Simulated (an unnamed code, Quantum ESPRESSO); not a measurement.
# STM maps of honeycomb BAs, 1 layer, part 2 of 3

Aim: filled- and empty-state images of honeycomb BAs, 1 layer in the Tersoff-Hamann picture.

Quantum ESPRESSO 7.5; plane-wave DFT, PBE, GBRV ultrasoft pseudopotentials; geometry and cross-check by the unnamed code with PAW datasets.

So far. Step 4 (Electrostatic potential): The vacuum is flat to 0.1 meV/Å, so its level is well defined. Inside the slab the curve depends on the local part of the pseudopotentials; only the vacuum level has a meaning of its own.

## (5) Denser mesh at fixed density

An energy window needs more k-points and empty bands than the ground state, and tightly converged tails in the vacuum.

nscf.in reads:

```
&control
  prefix = 'nscf'
  outdir = './out'
  pseudo_dir = './pseudo'
  calculation = 'nscf'
/
&system
  ibrav = 0
  nat = 2
  ntyp = 2
  ecutwfc = 40
  ecutrho = 200
  occupations = 'smearing'
  smearing = 'gaussian'
  degauss = 0.01
  nbnd = 11
/
&electrons
  conv_thr = 1e-09
  mixing_beta = 0.4
  electron_maxstep = 120
  mixing_mode = 'local-TF'
  diago_full_acc = .true.
/
ATOMIC_SPECIES
  As  74.9216  as_pbe_v1.uspp.F.UPF
  B   10.8100  b_pbe_v1.4.uspp.F.UPF
CELL_PARAMETERS angstrom
  3.38999999998311 0.00000000000000 0.00000000000000
  -1.69499999999156 2.93582611881462 0.00000000000000
  0.00000000000000 0.00000000000000 16.00000000000000
ATOMIC_POSITIONS crystal
  As  0.666666666667 0.333333333333 0.500000000000
  B   0.333333333333 0.666666666667 0.500000000000
K_POINTS automatic
  24 24 1 0 0 0
```

Command:

```
$ cp -r out/scf.save out/nscf.save
$ cp out/scf.xml out/nscf.xml
$ OMP_NUM_THREADS=1 mpirun -n 2 pw.x -nk 1 -in nscf.in > nscf.out
```

What it wrote:

```text
[banner, memory and clock lines left out]
Program PWSCF v.7.5 starts
[citation notice left out]

[...]
Message from routine setup:
[...]
bravais-lattice index     =            0
     lattice parameter (alat)  =       6.4062  a.u.
     unit-cell volume          =    1074.5994 (a.u.)^3
     number of atoms/cell      =            2
     number of atomic types    =            2
     number of electrons       =         8.00
     number of Kohn-Sham states=           11
     kinetic-energy cutoff     =      40.0000  Ry
     charge density cutoff     =     200.0000  Ry
     Exchange-correlation=  SLA  PW   PBX  PBC
                           (   1   4   3   4   0   0   0)

[...]
PseudoPot. # 1 for As read from file:
     ./pseudo/as_pbe_v1.uspp.F.UPF
     Pseudo is Ultrasoft + core correction, Zval =  5.0
     Generated by new atomic code, or converted to UPF format
     Using radial grid of  875 points,  6 beta functions with:
                l(1) =   0
                l(2) =   0
                l(3) =   1
                l(4) =   1
                l(5) =   2
                l(6) =   2
     Q(r) pseudized with  8 coefficients,  rinner =    1.300   1.300   1.300
                                                       1.300   1.300

     PseudoPot. # 2 for B  read from file:
     ./pseudo/b_pbe_v1.4.uspp.F.UPF
     Pseudo is Ultrasoft + core correction, Zval =  3.0
     Generated by new atomic code, or converted to UPF format
     Using radial grid of  781 points,  4 beta functions with:
                l(1) =   0
                l(2) =   0
                l(3) =   1
                l(4) =   1
     Q(r) pseudized with  8 coefficients,  rinner =    1.100   1.100   1.100

     atomic species   valence    mass     pseudopotential
     As                5.00    74.92160     As( 1.00)
     B                 3.00    10.81000     B ( 1.00)

     12 Sym. Ops. (no inversion) found

[...]
number of k points=    61  Gaussian smearing, width (Ry)=  0.0100
[...]
Dense  grid:    51323 G-vectors     FFT dimensions: (  30,  30, 144)

     Smooth grid:    36679 G-vectors     FFT dimensions: (  25,  25, 125)

     The potential is recalculated from file :
     ./out/nscf.save/charge-density

     negative rho (up, down):  1.707E-04 0.000E+00
     Starting wfcs are    8 randomized atomic wfcs +    3 random wfcs

     Band Structure Calculation
     Davidson diagonalization with overlap

     ethr =  1.25E-11,  avg # of iterations = 75.3

     End of band structure calculation

          k = 0.0000 0.0000 0.0000 (  4621 PWs)   bands (ev):

   -16.4491  -6.5441  -4.2100  -4.2100   0.9585   1.1290   2.0902   2.1431
     2.1431   2.4711   4.1977

          k = 0.0000 0.0481 0.0000 (  4607 PWs)   bands (ev):

   -16.4251  -6.5170  -4.3819  -4.2647   0.9997   1.1932   2.1192   2.1851
     2.2515   2.5023   4.2097

[...]
the Fermi energy is    -2.2632 ev
     (compare with:    -2.2630 eV, computed in scf)

[...]
```

## (6) States from -1 to 0 eV

plot_num = 10 sums |ψ|² between emin and emax. In the Tersoff-Hamann picture the current is taken as proportional to this sum, best at low bias; filled states show at negative sample bias.

ildos0.in reads:

```
&inputpp
  prefix = 'nscf'
  outdir = './out'
  filplot = 'ildos0.dat'
  plot_num = 10
  emin = -3.2632
  emax = -2.2632
/
```

Command:

```
$ OMP_NUM_THREADS=1 mpirun -n 2 pp.x -in ildos0.in > ildos0.out
```

What it wrote:

```text
[banner, memory and clock lines left out]
Program POST-PROC v.7.5 starts

          URL

     ./out/nscf.save/

     IMPORTANT: XC functional enforced from input :
     Exchange-correlation= PBE
                           (   1   4   3   4   0   0   0)
     Any further DFT definition will be discarded
     Please, verify this is what you really want

     negative rho (up, down):  1.707E-04 0.000E+00

     Calling punch_plot, plot_num =  10
     Writing data to file  ildos0.dat
     Message from routine chdens:
     namelist plot not found or invalid, exiting
```

This step gave:

* corrugation, -1 to 0 eV, current set at 3.5 Å: 1.060 Å
* decay constant κ of the states from -1 to 0 eV (the density falls as exp(−2κz)): 1.549 Å⁻¹

Window -1 to 0 eV. Table of planar mean of the window's density by height over the top atom:

```csv
height over the top atom (Å),planar mean of the window's density (e/Å³)
1.50,0.00252
1.70,0.00152
1.90,8.9e-4
2.10,5.1e-4
2.30,2.8e-4
2.50,1.6e-4
2.70,8.7e-5
2.90,4.8e-5
3.10,2.6e-5
3.30,1.4e-5
3.50,7.4e-6
3.70,3.9e-6
3.90,2.1e-6
4.10,1.1e-6
4.30,5.9e-7
4.50,3.3e-7
4.70,1.8e-7
4.90,8.4e-8
```

Density over a1 and a2. Window -1 to 0 eV about the Fermi level; constant height, 2.5 Å over the top atom.

Values in units of 1e-4 e/Å³, 12 rows by 16 columns, each cell a mean:
```
0.2 0.3 0.5 0.8 1.0 1.3 1.6 1.7 1.6 1.5 1.2 0.9 0.6 0.4 0.2 0.2
0.4 0.5 0.7 0.8 1.0 1.2 1.3 1.3 1.2 1.1 0.9 0.7 0.6 0.5 0.4 0.4
0.9 0.9 0.9 1.0 1.0 1.1 1.1 1.1 1.0 1.0 0.9 0.9 0.9 0.9 0.8 0.8
1.3 1.2 1.1 1.1 1.1 1.0 1.0 1.1 1.1 1.2 1.3 1.4 1.4 1.5 1.5 1.4
1.7 1.5 1.3 1.1 1.1 1.1 1.1 1.3 1.5 1.7 2.0 2.2 2.3 2.3 2.2 2.0
1.9 1.6 1.3 1.1 1.0 1.1 1.3 1.6 2.0 2.4 2.7 3.0 3.1 3.0 2.7 2.4
1.9 1.4 1.1 1.0 1.0 1.2 1.6 2.1 2.6 3.1 3.5 3.7 3.7 3.4 2.9 2.4
1.5 1.1 0.9 0.9 1.1 1.4 1.9 2.5 3.2 3.7 4.0 4.0 3.8 3.3 2.7 2.1
1.0 0.8 0.7 0.8 1.1 1.6 2.2 2.8 3.4 3.8 4.0 3.8 3.4 2.8 2.1 1.5
0.6 0.4 0.5 0.7 1.1 1.7 2.3 2.8 3.3 3.5 3.5 3.2 2.7 2.1 1.5 1.0
0.3 0.2 0.4 0.7 1.1 1.6 2.2 2.6 2.8 2.9 2.7 2.3 1.8 1.3 0.8 0.5
0.1 0.2 0.4 0.7 1.1 1.5 1.9 2.2 2.3 2.2 1.9 1.5 1.1 0.7 0.4 0.2
```
Columns: a1 from 0 to 0.967; rows upwards: a2 from 0 to 0.967.

Density over a1 and a2. Window -1 to 0 eV about the Fermi level; constant height, 3.5 Å over the top atom.

Ten even steps from '_' (0.04 × 1e-5 e/Å³) to '@' (1.70 × 1e-5 e/Å³), each cell a mean:
```
________....::::::----======++========----::::::....________
______......::::::------==========------::::........________
........::::::::::------------------::::::::::..............
....::..::::::::--------------------::::::::..::............
::::::::::::::::::::----------::--::::::::::::::::::::::::::
--::::::::----::::::::--::::::::----::::::------------------
--------------::::::::::::::------------------============--
====--------------::::--------------========++++++++++++++==
++====----------::::::----------====++++++**************++++
++++====------::::::--------====++++******##########********
++++==--------::::::------==++++****######%%%%%%%%######****
++====--------::--------==++++**####%%%%%%%%%%%%%%%%######**
++==------::::::------====++**####%%%%%%@@@@@@@@%%%%####****
====--::::::::::::----==++****##%%%%@@@@@@@@@@@@%%%%##****++
----::::::::::::::--==++++**####%%@@@@@@@@@@@@@@%%####**++==
--::::::::::::::----==++****##%%%%@@@@@@@@@@%%%%####**++==--
::::........::::----==++****##%%%%@@@@@@@@%%%%##****++==----
............::::--====++****##%%%%%%%%%%%%####****++==--::::
..______......::--====++****####%%%%%%######**++++==--::....
________......::----==++++****########****++++==--::::......
________......::----==++++************++++====--::::....____
________......::----====++++++++++++++====----::::....______
```
Columns: a1 from 0 to 0.967; rows upwards: a2 from 0 to 0.967.

Tip height over the top atom over a1 and a2. Window -1 to 0 eV about the Fermi level; constant current, set by the mean density at 3.5 Å.

Values in Å, 12 rows by 16 columns, each cell a mean:
```
2.83 3.00 3.16 3.31 3.40 3.46 3.50 3.52 3.51 3.48 3.44 3.37 3.26 3.10 2.94 2.80
3.11 3.19 3.26 3.33 3.39 3.42 3.44 3.45 3.43 3.40 3.35 3.29 3.22 3.14 3.09 3.08
3.34 3.35 3.36 3.36 3.39 3.39 3.39 3.40 3.39 3.36 3.36 3.35 3.34 3.33 3.32 3.32
3.46 3.44 3.41 3.39 3.39 3.38 3.39 3.40 3.40 3.42 3.45 3.47 3.48 3.49 3.49 3.48
3.53 3.49 3.44 3.40 3.39 3.39 3.40 3.43 3.49 3.52 3.56 3.59 3.60 3.60 3.59 3.57
3.56 3.50 3.44 3.40 3.39 3.40 3.44 3.51 3.56 3.61 3.65 3.66 3.67 3.66 3.64 3.60
3.55 3.48 3.41 3.37 3.39 3.44 3.51 3.58 3.64 3.68 3.71 3.72 3.72 3.70 3.66 3.61
3.49 3.42 3.35 3.34 3.40 3.47 3.55 3.63 3.68 3.71 3.74 3.73 3.72 3.69 3.64 3.58
3.39 3.30 3.27 3.32 3.41 3.50 3.59 3.65 3.70 3.73 3.73 3.73 3.70 3.65 3.58 3.50
3.22 3.14 3.16 3.28 3.41 3.52 3.60 3.65 3.70 3.71 3.71 3.68 3.64 3.57 3.48 3.36
2.95 2.94 3.09 3.26 3.41 3.52 3.58 3.63 3.65 3.66 3.64 3.60 3.53 3.44 3.30 3.13
2.71 2.86 3.08 3.27 3.41 3.49 3.55 3.59 3.60 3.58 3.55 3.49 3.40 3.26 3.08 2.84
```
Columns: a1 from 0 to 0.967; rows upwards: a2 from 0 to 0.967.

Density of the states in the window in the ca plane at fractional y = 0.333, with atoms of As within 0.2 Å of it.

Values in units of 1e-2 Å⁻³, 5 rows by 16 columns, each cell a mean:
```
0.0 0.0 0.0 0.0 0.0 0.0 0.4 1.2 0.9 0.7 0.1 0.0 0.0 0.0 0.0 0.0
0.0 0.0 0.0 0.0 0.0 0.0 0.8 2.2 2.4 1.3 0.1 0.0 0.0 0.0 0.0 0.0
0.0 0.0 0.0 0.0 0.0 0.0 0.5 1.2 0.9 0.7 0.1 0.0 0.0 0.0 0.0 0.0
0.0 0.0 0.0 0.0 0.0 0.0 0.1 0.3 0.2 0.2 0.0 0.0 0.0 0.0 0.0 0.0
0.0 0.0 0.0 0.0 0.0 0.0 0.1 0.3 0.2 0.2 0.0 0.0 0.0 0.0 0.0 0.0
```
Columns run along c (16.0 Å), rows up along a (3.4 Å). Atoms in or near the plane, at fractional coordinates: As at (0.50, 0.67).

Shared out to the nearest atoms, the density of the states in the window (by size) has 68 % on As; its largest share on one atom is 68 % (As1), and it takes 2 of the 2 atoms to pass 80 %.

## (7) Image for the window 0 to 1 eV

ildos1.in reads:

```
&inputpp
  prefix = 'nscf'
  outdir = './out'
  filplot = 'ildos1.dat'
  plot_num = 10
  emin = -2.2632
  emax = -1.2632
/
```

Command:

```
$ OMP_NUM_THREADS=1 mpirun -n 2 pp.x -in ildos1.in > ildos1.out
```

Numbers from this step:

- corrugation, 0 to 1 eV, current set at 2.5 Å: 0.9139 Å
- corrugation, 0 to 1 eV, current set at 3.5 Å: 0.4953 Å
- decay constant κ of the states from 0 to 1 eV (the density falls as exp(−2κz)): 1.484 Å⁻¹

Window 0 to 1 eV. The planar mean of the window's density by height over the top atom:

```csv
height over the top atom (Å),planar mean of the window's density (e/Å³)
1.50,0.00245
1.70,0.00149
1.90,8.8e-4
2.10,5.1e-4
2.30,2.9e-4
2.50,1.7e-4
2.70,9.4e-5
2.90,5.3e-5
3.10,2.9e-5
3.30,1.6e-5
3.50,8.9e-6
3.70,4.8e-6
3.90,2.6e-6
4.10,1.4e-6
4.30,7.7e-7
4.50,4.2e-7
4.70,2.3e-7
4.90,1.2e-7
```

Density over a1 and a2. Window 0 to 1 eV about the Fermi level; constant height, 2.5 Å over the top atom.

Values in units of 1e-4 e/Å³, 12 rows by 16 columns, each cell a mean:
```
0.5 0.7 0.9 1.2 1.6 2.0 2.2 2.4 2.3 2.1 1.8 1.4 1.1 0.8 0.6 0.5
0.8 1.0 1.4 1.8 2.2 2.6 2.8 2.8 2.6 2.3 1.9 1.5 1.1 0.8 0.7 0.6
1.1 1.5 1.9 2.4 2.8 3.1 3.2 3.1 2.8 2.4 1.9 1.5 1.1 0.9 0.8 0.9
1.6 2.0 2.5 2.9 3.2 3.4 3.4 3.1 2.7 2.3 1.8 1.4 1.2 1.0 1.1 1.2
2.0 2.4 2.8 3.1 3.3 3.3 3.2 2.9 2.5 2.0 1.7 1.4 1.3 1.2 1.4 1.6
2.1 2.5 2.8 3.0 3.0 3.0 2.8 2.5 2.1 1.8 1.6 1.4 1.4 1.4 1.6 1.8
2.0 2.3 2.4 2.5 2.5 2.4 2.2 2.0 1.8 1.6 1.5 1.5 1.5 1.5 1.7 1.8
1.7 1.8 1.9 1.9 1.9 1.8 1.7 1.6 1.5 1.5 1.5 1.5 1.5 1.5 1.6 1.6
1.3 1.3 1.3 1.3 1.3 1.3 1.3 1.4 1.4 1.5 1.5 1.5 1.4 1.4 1.3 1.3
0.9 0.9 0.9 0.9 1.0 1.1 1.2 1.4 1.5 1.5 1.5 1.4 1.3 1.2 1.1 1.0
0.6 0.6 0.7 0.8 0.9 1.1 1.4 1.5 1.7 1.7 1.6 1.4 1.2 1.0 0.8 0.7
0.5 0.5 0.7 0.9 1.1 1.4 1.7 1.9 2.0 1.9 1.7 1.4 1.1 0.9 0.7 0.5
```
Columns: a1 from 0 to 0.967; rows upwards: a2 from 0 to 0.967.

Tip height over the top atom over a1 and a2. Window 0 to 1 eV about the Fermi level; constant current, set by the mean density at 2.5 Å.

Ten even steps from '0' (1.84 Å) to '9' (2.74 Å), each cell a mean:
```
012334566778888888777665432100
123455677888888888877665432111
234566778889999988877665432222
445677888999999998877665443333
556778889999999998877665444344
667788999999999998877665544455
677889999999999988877665555556
778899999999999988877665555666
788899999999999888776666666677
888899999999998887776666666777
888899999999888877776666667777
888888999888888777766666677777
788888888888777777766666677777
777777777777777776666666677777
777777777766666666666666666666
666666666666666666666666666666
555555555556666666666666666555
444444445555666667766666655544
333333344555666777776666554433
111123344556667777776665544322
000123345566777777777665543211
000123456677778887777665433210
```
Columns: a1 from 0 to 0.967; rows upwards: a2 from 0 to 0.967.

Density over a1 and a2. Window 0 to 1 eV about the Fermi level; constant height, 3.5 Å over the top atom.

Ten even steps from '0' (0.41 × 1e-5 e/Å³) to '9' (1.68 × 1e-5 e/Å³), each cell a mean:
```
000011223344555555443322110000
000112334556666665544322110000
011223455667777766554322110000
112334567788888776654322110001
123445677889998876654322111111
234456788999998876544322111112
344567889999998776543322111122
345678899999988765443222111223
456678899999887655433222122233
456778889988776554332221122234
456677888887665543322221222334
455667777766554433221111122334
445566666655443332211111122334
444455555444333222111111122333
333444443333222211111111222233
223333332222222211111111222222
222222222222211211111111122222
111111111111212222222221111111
100001011111222222222222111101
000000011122223333332222111000
000000111223333444333222110000
000001112233444444443322110000
```
Columns: a1 from 0 to 0.967; rows upwards: a2 from 0 to 0.967.

Tip height over the top atom over a1 and a2. Window 0 to 1 eV about the Fermi level; constant current, set by the mean density at 3.5 Å.

Ten even steps from '_' (3.21 Å) to '@' (3.70 Å), each cell a mean:
```
____....::--====++******############****++++====--::..______
__....----==++****######%%%%%%%%%%####****++====--::....____
..::--====++**####%%%%%%%%%%%%%%%%%%####**++++==--::........
::--==++****####%%%%@@@@@@@@@@%%%%%%####**++====--::::....::
--==++****##%%%%@@@@@@@@@@@@@@@@%%%%####**++====--::::::::--
==++**####%%%%@@@@@@@@@@@@@@@@@@%%%%####**++====----::----==
++**####%%%%@@@@@@@@@@@@@@@@@@@@%%%%##**++++====--------====
****##%%%%@@@@@@@@@@@@@@@@@@@@%%%%##****++++==--------====++
**####%%%%@@@@@@@@@@@@@@@@@@%%%%####**++++======--======++**
**##%%%%%%@@@@@@@@@@@@@@@@%%%%####****++======----====++++**
**####%%%%%%@@@@@@@@%%%%%%%%####****++========--======++++**
**####%%%%%%%%%%%%%%%%%%####****++++======------======++****
****######%%%%%%%%######******++++========----========++++**
******############********++++========--------========++++**
++++++**********++++++++++==========----------==========++++
==++++++++++++++++==============----------------============
--============--====--====----==--========--------==----====
--::::--::------------------==================--------------
::......::::::::::------========================----::::::::
..____......::::----======++++++++++++++++====------::::....
________....::----====++++++**********++++++====--::::....__
______....::----==++++******************++++==----::....____
```
Columns: a1 from 0 to 0.967; rows upwards: a2 from 0 to 0.967.

## (8) States from -0.3 to 0 eV

ildos2.in reads:

```
&inputpp
  prefix = 'nscf'
  outdir = './out'
  filplot = 'ildos2.dat'
  plot_num = 10
  emin = -2.5632
  emax = -2.2632
/
```

Command:

```
$ OMP_NUM_THREADS=1 mpirun -n 2 pp.x -in ildos2.in > ildos2.out
```

Window -0.3 to 0 eV. The planar mean of the window's density stays at 0 e/Å³ for height over the top atom from 1.5 to 4.9 Å.

The density is 0 e/Å³ all over the map of a1 and a2.

## (9) States from 0 to 2.2 eV

ildos3.in reads:

```
&inputpp
  prefix = 'nscf'
  outdir = './out'
  filplot = 'ildos3.dat'
  plot_num = 10
  emin = -2.2632
  emax = -0.0632
/
```

Command:

```
$ OMP_NUM_THREADS=1 mpirun -n 2 pp.x -in ildos3.in > ildos3.out
```

This step gave:

```
corrugation, 0 to 2.2 eV, current set at 2.5 Å                                   : 0.3371 Å
corrugation, 0 to 2.2 eV, current set at 3.5 Å                                   : 0.1237 Å
decay constant κ of the states from 0 to 2.2 eV (the density falls as exp(−2κz)) : 1.414 Å⁻¹
```

Window 0 to 2.2 eV. Planar mean of the window's density against height over the top atom:

```csv
height over the top atom (Å),planar mean of the window's density (e/Å³)
1.50,0.0123
1.70,0.00755
1.90,0.00453
2.10,0.00267
2.30,0.00156
2.50,9.1e-4
2.70,5.2e-4
2.90,3.0e-4
3.10,1.7e-4
3.30,9.7e-5
3.50,5.5e-5
3.70,3.1e-5
3.90,1.7e-5
4.10,9.7e-6
4.30,5.5e-6
4.50,3.1e-6
4.70,1.8e-6
4.90,9.9e-7
```

Tip height over the top atom over a1 and a2. Window 0 to 2.2 eV about the Fermi level; constant current, set by the mean density at 2.5 Å.

Ten even steps from '0' (2.30 Å) to '9' (2.63 Å), each cell a mean:
```
000122345566777777665443211000
001223455677778777665443211000
112334566778888887765443211101
223455677888998887765443221111
334566788999999887765443222222
445677889999999887765443333333
556778899999999887665544433444
567788999999998877665544444455
677888999999988877665555555556
677888999999888776666655556666
777888888888877766666666666666
777778888877776666666666666666
667777777776666666677777666666
666666666666666666777777666666
555555555555556667777776666555
444444444445556667777766655544
333333333444556667777666554443
222222223344556666666665544332
111111223344556666666555433221
000011223345566666666554332111
000011223445666666665543321100
000011234456666776665543221000
```
Columns: a1 from 0 to 0.967; rows upwards: a2 from 0 to 0.967.

[end of part 2 of 3]

[Logs are printed without paths, hosts, clocks, repeated set-up lines and the standing remarks that a program may print on its own settings, such as how far it seeks lower states.]

[Hosts, paths, dates, database ids (printed as entryN), source tags and the programs' standing remarks are cut or masked in the printed files.]

[Maps of the electrostatic potential energy from the unnamed code leave out the sawtooth potential of an applied field or a dipole correction, so their vacuum need not be flat; planar profiles and work functions include it.]
